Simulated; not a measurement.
# Dipole repulsion and the weakening of the Ca–Pt(111) bond between 1/9 and 1/4 monolayer

Calcium on platinum gives up charge to the metal and lowers its work function. The adatoms are then dipoles standing side by side, and they repel. Anyone who wants a low work function that survives heating needs to know whether this repulsion is what loosens the Ca atoms as the layer fills, or whether something else does. The work functions give the size of the dipoles, and total energies give an independent figure for the weakening.

| quantity | symbol | value | unit | origin |
| --- | --- | --- | --- | --- |
| area of the 1×1 cell | A_1 | 6.654 | Å² | from the measured lattice constant |
| work function of the clean face | φ_0 | 5.703 | eV | computed [1] |
| work function at 1/9 ML | φ_1 | 2.583 | eV | computed [1] |
| work function at 1/4 ML | φ_2 | 2.024 | eV | computed [1] |
| lattice sum Σ 1/r³ over a triangular net, in units of n^(3/2) | S | 8.893 | – | pure number |
| total energy of the clean slab, 1×1 cell | E_clean | −50090.8990 | eV | computed [1] |
| total energy of the cell of 9 surface atoms with one Ca | E_1 | −4.52637451×10⁵ | eV | computed [1] |
| total energy of the cell of 4 surface atoms with one Ca | E_2 | −2.02182576×10⁵ | eV | computed [1] |

[1] Computed: unnamed code, plane-wave DFT, PBE, built-in PAW.

Constants: e^2/4πε_0 = 14.4 eV Å.

The energies and work functions are computed with density-functional theory (PBE). Below, k stands for e²/4πε₀, and dipoles are in e Å.

## A student's solution (contains a mistake)

The adatom densities are

n₁ = 1/(9A₁) = 1/(9 × 6.654 Å²) = 0.01670 Å⁻²

n₂ = 1/(4A₁) = 1/(4 × 6.654 Å²) = 0.03757 Å⁻²

A sheet of dipoles shifts the work function by Δφ = −enμ/ε₀, so in these units μ = −Δφ/(4πkn):

μ₁ = 3.120 eV/(4π × 14.4 eV Å × 0.01670 Å⁻²) = 1.03 e Å

μ₂ = 3.679 eV/(4π × 14.4 eV Å × 0.03757 Å⁻²) = 0.541 e Å

The dipoles weaken each other. With 1/μ linear in n^(3/2), the lone adatom has

μ₀ = (n₂^(3/2) − n₁^(3/2))/(n₂^(3/2)/μ₁ − n₁^(3/2)/μ₂) = 0.005124/(0.007070 − 0.003989) = 1.66 e Å

At 1/9 ML an adatom has the energy 2μ²/(4πε₀r³) with each neighbour, so I include the factor 2:

U₁ = 2 × kSμ₁μ₀n₁^(3/2) = 2 × 0.473 eV = 0.946 eV

At 1/4 ML the formula for the energy an adatom gives

U₂ = kSμ₂μ₀n₂^(3/2) = 0.837 eV

ΔU = 0.837 eV − 0.946 eV ≈ −0.11 eV

The dipoles therefore strengthen the bond slightly, and its weakening must have another cause.

## Tutor's comments: a pair belongs to two adatoms

The densities and dipoles are right. The mistake is the factor 2 in U₁. The energy 2μ²/(4πε₀r³) belongs to a pair, and half of it goes to each partner. If every adatom is charged with the whole of it, a sum over all adatoms counts each pair twice.

The sign of ΔU should have raised the alarm. Pushing repelling dipoles closer together cannot lower their energy, even if they shrink in response, because shrinking only softens the rise. The same factor in both steps would have hidden the error: ΔU would have come out positive, but twice too large.

## From two charges above a metal to the whole layer

Let each adatom be a charge q at height d above the image plane, with μ = qd. Two such charges repel directly, and each is attracted by the other's image:

w(r) = (q²/4πε₀) [1/r − 1/√(r² + 4d²)] ≈ 2μ²/(4πε₀r³) for r ≫ d

Half of this, summed over a triangular net, gives μ²Sn^(3/2)/(4πε₀) an adatom.

If the dipole can be polarised, with polarisability α, its energy is

U = (μ − μ₀)²/2α + μ²Sn^(3/2)/(4πε₀)

Setting the derivative with respect to μ to zero gives

1/μ = 1/μ₀ + 2αSn^(3/2)/(4πε₀μ₀)

This is Topping's law, the straight line the student used. Put back into U, it leaves

U = μμ₀Sn^(3/2)/(4πε₀)

The cost of polarising the adatom is already included.

## The repulsion worked again

U₁ = 14.4 eV Å × 8.893 × 1.03 Å × 1.66 Å × (0.01670 Å⁻²)^(3/2) = 0.473 eV

U₂ = 14.4 eV Å × 8.893 × 0.541 Å × 1.66 Å × (0.03757 Å⁻²)^(3/2) = 0.837 eV

ΔU = 0.837 eV − 0.473 eV = 0.364 eV

The lone dipole μ₀ lies well outside the two computed points, which looks like the weak spot. It matters for U₁ and U₂ separately, but it drops out of their difference. Inserting the expression for μ₀ gives

ΔU = kSμ₁μ₂(n₂^(3/2) − n₁^(3/2))

What remains is the assumption that α is the same at both coverages, which two points cannot test. Each dipole enters to the first power. An error of 0.1 eV in the clean work function would change both dipoles by about 3% and ΔU by about 6%, or 0.02 eV.

## The weakening from total energies

The energy of the free Ca atom cancels between the two coverages:

ΔE_ad = (E₂ − 4E_clean) − (E₁ − 9E_clean)

ΔE_ad = (−202182.576 + 4 × 50090.8990) eV − (−452637.451 + 9 × 50090.8990) eV = 0.380 eV

A positive value means a weaker bond at 1/4 ML. All the decimals must be kept, since each bracket is near −1819 eV. The clean slab enters five times net, so an error of 0.01 eV in its energy moves the result by 0.05 eV.

| quantity | estimate | reference | unit | estimate less reference |
| --- | --- | --- | --- | --- |
| change of adsorption energy | 0.364 | 0.380 (a) | eV | −0.016 |

(a) Full calculation: the total energies in the data.

## How much of the weakening is dipolar

The estimate is 0.016 eV below the total-energy result. The slab is thin, and the numerical noise of the reference is some hundredths of an eV, so the two agree. Dipole repulsion accounts for most of the weakening, and within this noise it could account for all of it.

The point-dipole form limits how sharply that share can be stated. The next term in w(r) multiplies the pair energy by 1 − 3d²/r². At 1/4 ML the nearest neighbours are about 5.5 Å apart. A height of 1 to 1.5 Å would correspond to a lone-adatom charge between one and two e, and would reduce the nearest-pair repulsion by roughly a tenth to a fifth. Distant pairs change less, so ΔU would fall by roughly a tenth, a few hundredths of an eV. That leaves room for a small contribution from other interactions, such as those carried by the metal's electrons, which the total energies include and the dipole sum does not. In a denser layer the correction grows quickly, and the point-dipole sum should not be carried there.

Both sides of the comparison come from the same PBE calculations. It supports the dipole mechanism within that description, but does not test the weakening against a measured heat of adsorption.

Wall times in the study that this comes from, which may hold more runs than are used here (PBE, cutoff 420 eV), all on 4 threads of Arm Neoverse V1, shared host:

| run | formula | atoms | k-mesh | wall time |
| --- | --- | --- | --- | --- |
| relaxation of atoms | Pt | 4 | 12×12×1 | 17 s |
| relaxation of atoms | CaPt36 | 37 | 4×4×1 | 17 min |
| relaxation of atoms and DOS | CaPt16 | 17 | 6×6×1 | 3.6 min |
